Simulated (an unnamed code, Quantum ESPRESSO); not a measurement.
# Au (Fm-3m): electron–phonon coupling with Quantum ESPRESSO, part 2 of 4

Each step names its level of theory.

So far. Step 2 (Relaxation): The largest force is now zero by symmetry and the largest stress component 0.012 GPa. Step 3 (Ground state with pw.x): With these potentials, mesh and smearing the cell is at -0.42 GPa. The relaxed cell has a = 4.159 Å (conventional setting).

**4. Second program, linear response: Fermi–Dirac smearing of 0.1 eV**

Level of this step: DFT PBE, scalar-relativistic, plane waves, GBRV ultrasoft pseudopotentials (Quantum ESPRESSO).

ph.x gives each mode's frequency and linewidth; λ of a mode follows from Gaussian double-delta sums over the k mesh, here at four widths.

The input, ph.in:

```
phonons and couplings
&inputph
   prefix = 'x'
   outdir = './tmp'
   tr2_ph = 1.0d-15
   fildyn = 'x.dyn'
   fildvscf = 'dvscf'
   ldisp = .true.
   nq1 = 3
   nq2 = 3
   nq3 = 3
   electron_phonon = 'simple'
   el_ph_ngauss = 0
   el_ph_sigma = 0.00734986
   el_ph_nsigma = 4
   alpha_mix(1) = 0.5
   amass(1) = 196.9666
/
```

Command:

```bash
$ OMP_NUM_THREADS=1 mpirun -n 4 ph.x -nk 4 -in ph.in > ph.x.log
```

The program printed:

```text
[banner, memory and clock lines left out]
Program PHONON v.7.5

     ./tmp/x.save/

     IMPORTANT: XC functional enforced from input :
     Exchange-correlation= PBE
                           (   1   4   3   4   0   0   0)
     Any further DFT definition will be discarded
     Please, verify this is what you really want

     G-vector sticks info

     Reading collected, re-writing distributed wavefunctions in ./tmp/

     Dynamical matrices for ( 3, 3, 3)  uniform grid of q-points
     (   4 q-points):
       N         xq(1)         xq(2)         xq(3)
       1   0.000000000   0.000000000   0.000000000
       2   0.235702260   0.235702260  -0.235702260
       3   0.471404521   0.000000000  -0.000000000
       4  -0.000000000  -0.471404521   0.471404521

     Number and degeneracy of irreps per q-point
       N         xq(1)         xq(2)         xq(3)   N irreps
       1   0.000000000   0.000000000   0.000000000       1
        3
       2   0.235702260   0.235702260  -0.235702260       2
        1   2
       3   0.471404521   0.000000000  -0.000000000       2
        1   2
       4  -0.000000000  -0.471404521   0.471404521       3
     No degeneracy

     Saving dvscf to file. Distribute only q points, not irreducible representations.

     Calculation of q =    0.0000000   0.0000000   0.0000000

     phonons and couplings

     bravais-lattice index     =            0
     lattice parameter (alat)  =       5.5579  a.u.
     unit-cell volume          =     121.3967 (a.u.)^3
     number of atoms/cell      =            1
     number of atomic types    =            1
     kinetic-energy cut-off    =      45.0000  Ry
     charge density cut-off    =     360.0000  Ry
     convergence threshold     =      1.0E-15
     beta                      =       0.5000
     number of iterations used =            4
     Exchange-correlation= PBE
                           (   1   4   3   4   0   0   0)

     celldm(1)=    5.55786  celldm(2)=    0.00000  celldm(3)=    0.00000
     celldm(4)=    0.00000  celldm(5)=    0.00000  celldm(6)=    0.00000

     crystal axes: (cart. coord. in units of alat)
               a(1) = (  0.0000  0.7071  0.7071 )
               a(2) = (  0.7071  0.0000  0.7071 )
               a(3) = (  0.7071  0.7071  0.0000 )

     reciprocal axes: (cart. coord. in units 2 pi/alat)
               b(1) = ( -0.7071  0.7071  0.7071 )
               b(2) = (  0.7071 -0.7071  0.7071 )
               b(3) = (  0.7071  0.7071 -0.7071 )

     Atoms inside the unit cell:

     Cartesian axes

     site n.  atom      mass           positions (alat units)
        1  Au    196.9666   tau(    1) = (    0.00000    0.00000    0.00000  )

     Computing dynamical matrix for
                    q = (   0.0000000   0.0000000   0.0000000 )

     49 Sym.Ops. (with q -> -q+G )

     G cutoff =  281.6808  (  14067 G-vectors)     FFT grid: ( 36, 36, 36)
     G cutoff =  140.8404  (   4957 G-vectors)  smooth grid: ( 24, 24, 24)

     number of k points=    72  Fermi-Dirac smearing, width (Ry)=  0.0073

     PseudoPot. # 1 for Au read from file:
     ./pseudo/Au.upf
     Pseudo is Ultrasoft + core correction, Zval = 11.0
     Using radial grid of  985 points,  7 beta functions with:
                l(1) =   0
                l(2) =   0
                l(3) =   1
                l(4) =   1
                l(5) =   2
                l(6) =   2
                l(7) =   3
     Q(r) pseudized with  6 coefficients,  rinner =    1.900   1.900   1.900
                                                       1.900   1.900   1.900
                                                       1.900

     Mode symmetry, O_h (m-3m)  point group:

     Atomic displacements:
     There are    1 irreducible representations

     Representation     1      3 modes -  To be done

     Alpha used in Ewald sum =   2.8000

     Representation #   1 modes #   1   2   3

     Self-consistent Calculation

     Pert. #  1: Fermi energy shift (Ry) =     1.2925E-26    -7.0216E-36
     Pert. #  2: Fermi energy shift (Ry) =    -1.9387E-26     4.6393E-36
     Pert. #  3: Fermi energy shift (Ry) =    -4.7391E-26    -2.5077E-37

      thresh= 1.000E-02 alpha_mix =  0.500 |ddv_scf|^2 =  8.738E-07

     Pert. #  1: Fermi energy shift (Ry) =     1.2494E-25     0.0000E+00
     Pert. #  2: Fermi energy shift (Ry) =    -4.3082E-26    -1.0873E-37
     Pert. #  3: Fermi energy shift (Ry) =     6.1931E-26    -3.3306E-38

      thresh= 9.348E-05 alpha_mix =  0.500 |ddv_scf|^2 =  1.585E-08

     Pert. #  1: Fermi energy shift (Ry) =    -4.3082E-27    -3.6734E-40
     Pert. #  2: Fermi energy shift (Ry) =    -1.3463E-27     6.4285E-40
     Pert. #  3: Fermi energy shift (Ry) =     2.2887E-27    -6.1224E-41

      thresh= 1.259E-05 alpha_mix =  0.500 |ddv_scf|^2 =  2.416E-09

     Pert. #  1: Fermi energy shift (Ry) =     2.8004E-26    -4.7448E-40
     Pert. #  2: Fermi energy shift (Ry) =    -1.6156E-27     4.2091E-41
     Pert. #  3: Fermi energy shift (Ry) =    -1.4002E-26     1.6071E-40

      thresh= 4.915E-06 alpha_mix =  0.500 |ddv_scf|^2 =  2.116E-11

     Pert. #  1: Fermi energy shift (Ry) =     9.6935E-27    -6.1224E-41
     Pert. #  2: Fermi energy shift (Ry) =    -8.0779E-28     4.5918E-41
     Pert. #  3: Fermi energy shift (Ry) =     1.6156E-27    -6.1224E-41

      thresh= 4.600E-07 alpha_mix =  0.500 |ddv_scf|^2 =  1.238E-13

     Pert. #  1: Fermi energy shift (Ry) =    -1.0771E-27    -8.4183E-41
     Pert. #  2: Fermi energy shift (Ry) =     8.6165E-27    -1.2053E-40
     Pert. #  3: Fermi energy shift (Ry) =    -6.4623E-27    -2.6785E-41

      thresh= 3.518E-08 alpha_mix =  0.500 |ddv_scf|^2 =  1.223E-14

     Pert. #  1: Fermi energy shift (Ry) =    -1.0771E-27    -3.8265E-41
     Pert. #  2: Fermi energy shift (Ry) =     1.0771E-27     1.3393E-41
     Pert. #  3: Fermi energy shift (Ry) =     5.3853E-27     4.9744E-41

      thresh= 1.106E-08 alpha_mix =  0.500 |ddv_scf|^2 =  1.026E-16

     End of self-consistent calculation

     Convergence has been achieved

     Number of q in the star =    1
     List of q in the star:
          1   0.000000000   0.000000000   0.000000000

     Diagonalizing the dynamical matrix

     q = (    0.000000000   0.000000000   0.000000000 )

 **************************************************************************
     freq (    1) =      -0.036825 [THz] =      -1.228348 [cm-1]
     freq (    2) =      -0.036825 [THz] =      -1.228348 [cm-1]
     freq (    3) =      -0.036825 [THz] =      -1.228348 [cm-1]
 **************************************************************************

     Mode symmetry, O_h (m-3m)  point group:

     freq (   1-   3) =         -1.2  [cm-1]   --> T_1u G_15  G_4- I

[...]
celldm(1)=   5.557855  celldm(2)=   0.000000  celldm(3)=   0.000000
     celldm(4)=   0.000000  celldm(5)=   0.000000  celldm(6)=   0.000000

     crystal axes: (cart. coord. in units of alat)
               a(1) = (   0.000000   0.707107   0.707107 )
               a(2) = (   0.707107   0.000000   0.707107 )
               a(3) = (   0.707107   0.707107   0.000000 )

     reciprocal axes: (cart. coord. in units 2 pi/alat)
               b(1) = ( -0.707107  0.707107  0.707107 )
               b(2) = (  0.707107 -0.707107  0.707107 )
               b(3) = (  0.707107  0.707107 -0.707107 )

     PseudoPot. # 1 for Au read from file:
     ./pseudo/Au.upf
     Pseudo is Ultrasoft + core correction, Zval = 11.0
     Using radial grid of  985 points,  7 beta functions with:
[...]
l(7) =   3
     Q(r) pseudized with  6 coefficients,  rinner =    1.900   1.900   1.900
                                                       1.900   1.900   1.900
                                                       1.900

     atomic species   valence    mass     pseudopotential
     Au               11.00   196.96660     Au( 1.00)

     48 Sym. Ops., with inversion, found

   Cartesian axes

     site n.     atom                  positions (alat units)
         1        Au     tau(   1) = (   0.0000000   0.0000000   0.0000000  )

     number of k points=  1020  Fermi-Dirac smearing, width (Ry)=  0.0073

     Number of k-points >= 100: set verbosity='high' to print them.

     Dense  grid:    14067 G-vectors     FFT dimensions: (  36,  36,  36)

     Smooth grid:     4957 G-vectors     FFT dimensions: (  24,  24,  24)

     The potential is recalculated from file :
     ./tmp/_ph0/x.q_4/x.save/charge-density

     Starting wfcs are    9 atomic +    4 random wfcs

     Band Structure Calculation
     Davidson diagonalization with overlap

     ethr =  9.09E-11,  avg # of iterations = 17.6

     End of band structure calculation

     Number of k-points >= 100: set verbosity='high' to print the bands.

     the Fermi energy is    14.3768 ev

     Writing config to output data dir ./tmp/_ph0/x.q_4/x.save/ :
     XML data file

     phonons and couplings

     bravais-lattice index     =            0
     lattice parameter (alat)  =       5.5579  a.u.
     unit-cell volume          =     121.3967 (a.u.)^3
     number of atoms/cell      =            1
     number of atomic types    =            1
     kinetic-energy cut-off    =      45.0000  Ry
     charge density cut-off    =     360.0000  Ry
     convergence threshold     =      1.0E-15
     beta                      =       0.5000
     number of iterations used =            4
     Exchange-correlation= PBE
                           (   1   4   3   4   0   0   0)

     celldm(1)=    5.55786  celldm(2)=    0.00000  celldm(3)=    0.00000
     celldm(4)=    0.00000  celldm(5)=    0.00000  celldm(6)=    0.00000

     crystal axes: (cart. coord. in units of alat)
               a(1) = (  0.0000  0.7071  0.7071 )
               a(2) = (  0.7071  0.0000  0.7071 )
               a(3) = (  0.7071  0.7071  0.0000 )

     reciprocal axes: (cart. coord. in units 2 pi/alat)
               b(1) = ( -0.7071  0.7071  0.7071 )
               b(2) = (  0.7071 -0.7071  0.7071 )
               b(3) = (  0.7071  0.7071 -0.7071 )

     Atoms inside the unit cell:

     Cartesian axes

     site n.  atom      mass           positions (alat units)
        1  Au    196.9666   tau(    1) = (    0.00000    0.00000    0.00000  )

     Computing dynamical matrix for
                    q = (  -0.0000000  -0.4714045   0.4714045 )

      4 Sym.Ops. (no q -> -q+G )

     G cutoff =  281.6808  (  14067 G-vectors)     FFT grid: ( 36, 36, 36)
     G cutoff =  140.8404  (   4957 G-vectors)  smooth grid: ( 24, 24, 24)

     number of k points=  1020  Fermi-Dirac smearing, width (Ry)=  0.0073

     PseudoPot. # 1 for Au read from file:
     ./pseudo/Au.upf
     Pseudo is Ultrasoft + core correction, Zval = 11.0
     Using radial grid of  985 points,  7 beta functions with:
                l(1) =   0
                l(2) =   0
                l(3) =   1
                l(4) =   1
                l(5) =   2
                l(6) =   2
                l(7) =   3
     Q(r) pseudized with  6 coefficients,  rinner =    1.900   1.900   1.900
                                                       1.900   1.900   1.900
                                                       1.900

     Mode symmetry, C_2v (mm2)  point group:

     Atomic displacements:
     There are    3 irreducible representations

     Representation     1      1 modes -  To be done

     Representation     2      1 modes -  To be done

     Representation     3      1 modes -  To be done

     Alpha used in Ewald sum =   2.8000

     Representation #   1 mode #   1

     Self-consistent Calculation

[...]
End of self-consistent calculation

     Convergence has been achieved

     Representation #   2 mode #   2

     Self-consistent Calculation

[...]
End of self-consistent calculation

     Convergence has been achieved

     Representation #   3 mode #   3

     Self-consistent Calculation

[...]
thresh= 1.125E-03 alpha_mix =  0.500 |ddv_scf|^2 =  1.798E-05

      thresh= 4.240E-04 alpha_mix =  0.500 |ddv_scf|^2 =  4.616E-08

      thresh= 2.149E-05 alpha_mix =  0.500 |ddv_scf|^2 =  1.660E-09

      thresh= 4.074E-06 alpha_mix =  0.500 |ddv_scf|^2 =  4.164E-11

      thresh= 6.453E-07 alpha_mix =  0.500 |ddv_scf|^2 =  2.786E-12

      thresh= 1.669E-07 alpha_mix =  0.500 |ddv_scf|^2 =  3.366E-14

      thresh= 1.835E-08 alpha_mix =  0.500 |ddv_scf|^2 =  2.405E-15

      thresh= 4.904E-09 alpha_mix =  0.500 |ddv_scf|^2 =  4.335E-17

     End of self-consistent calculation

     Convergence has been achieved

     Number of q in the star =   12
     List of q in the star:
[...]
5  -0.471404521   0.471404521   0.000000000
          6   0.471404521  -0.471404521   0.000000000
          7  -0.471404521  -0.471404521  -0.000000000
          8   0.000000000   0.471404521  -0.471404521
          9   0.471404521  -0.000000000  -0.471404521
         10   0.471404521   0.000000000   0.471404521
         11  -0.471404521   0.000000000  -0.471404521
         12  -0.471404521  -0.000000000   0.471404521

     Diagonalizing the dynamical matrix

     q = (   -0.000000000  -0.471404521   0.471404521 )

 **************************************************************************
     freq (    1) =       1.861109 [THz] =      62.079899 [cm-1]
     freq (    2) =       3.106727 [THz] =     103.629266 [cm-1]
     freq (    3) =       3.189843 [THz] =     106.401718 [cm-1]
 **************************************************************************

     Mode symmetry, C_2v (mm2)  point group:

     freq (   1-   1) =         62.1  [cm-1]   --> B_1  D_3  S_3
     freq (   2-   2) =        103.6  [cm-1]   --> B_2  D_4  S_4
     freq (   3-   3) =        106.4  [cm-1]   --> A_1  D_1  S_1

     Gaussian Broadening:   0.007 Ry, ngauss=   0
     DOS =  2.536458 states/spin/Ry/Unit Cell at Ef= 14.362903 eV
     double delta at Ef = 20.502118
[...]
Gaussian Broadening:   0.015 Ry, ngauss=   0
     DOS =  2.963909 states/spin/Ry/Unit Cell at Ef= 14.369949 eV
     double delta at Ef = 26.656935
[...]
lambda(    2)=  0.1035   gamma=    2.83 GHz
     lambda(    3)=  0.1651   gamma=    4.76 GHz

     Gaussian Broadening:   0.022 Ry, ngauss=   0
     DOS =  2.825006 states/spin/Ry/Unit Cell at Ef= 14.385080 eV
     double delta at Ef = 21.435814
     lambda(    1)=  0.1426   gamma=    1.33 GHz
     lambda(    2)=  0.0984   gamma=    2.56 GHz
     lambda(    3)=  0.1499   gamma=    4.11 GHz

     Gaussian Broadening:   0.029 Ry, ngauss=   0
     DOS =  2.565480 states/spin/Ry/Unit Cell at Ef= 14.400218 eV
     double delta at Ef = 16.589189
     lambda(    1)=  0.1132   gamma=    0.96 GHz
     lambda(    2)=  0.0859   gamma=    2.03 GHz
     lambda(    3)=  0.1309   gamma=    3.26 GHz
```

Numbers from this step:

```
highest frequency, solved or plainly interpolated : 117.5 cm⁻¹
omega log against width                           : 10.51, 10.13, 9.915, 9.867 meV, at widths 0.1 to 0.4 eV
```

As ph.x prints them, no sum rule imposed; at the zone centre the sum is no linewidth. Double-delta sums:

```tsv
q1	q2	q3	star	mode	omega (meV)	lambda_q, sigma 0.1 eV	lambda_q, sigma 0.2 eV	lambda_q, sigma 0.3 eV	lambda_q, sigma 0.4 eV	half width at sigma 0.2 (meV)
0	0	0	1	1	-0.1523	0	0	0	0	0
0	0	0	1	2	-0.1523	0	0	0	0	0
0	0	0	1	3	-0.1523	0	0	0	0	0
0	0	0.3333	8	1	5.419	0.0142	0.0476	0.0607	0.055	9.51e-4
0	0	0.3333	8	2	5.419	0.0142	0.0476	0.0607	0.055	9.51e-4
0	0	0.3333	8	3	14.4	0.0817	0.0813	0.0739	0.0634	0.01154
0	0.3333	0.3333	6	1	7.834	0.0419	0.0883	0.0848	0.0748	0.003722
0	0.3333	0.3333	6	2	7.834	0.0419	0.0883	0.0848	0.0748	0.003722
0	0.3333	0.3333	6	3	14.57	0.1745	0.1546	0.0951	0.065	0.02246
0	0.3333	-0.3333	12	1	7.697	0.2125	0.1937	0.1426	0.1132	0.007858
0	0.3333	-0.3333	12	2	12.85	0.067	0.1035	0.0984	0.0859	0.0117
0	0.3333	-0.3333	12	3	13.19	0.1402	0.1651	0.1499	0.1309	0.01969
```

Mean over the q mesh without its centre; few wavevectors enter, so none of the widths can be taken as converged. The coupling constant λ, lambda by Gaussian width:

```tsv
Gaussian width (eV)	coupling constant λ, lambda
0.100	0.287
0.200	0.344
0.300	0.302
0.400	0.255
```

λ runs from 0.287 at 0.1 eV to 0.255 at 0.4 eV.

(Continued in part 3 of 4.)

[Logs are printed without paths, hosts, clocks, repeated set-up lines and the standing remarks that a program may print on its own settings, such as how far it seeks lower states.]

[Hosts, paths, dates, database ids (printed as entryN), source tags and the programs' standing remarks are cut or masked in the printed files.]
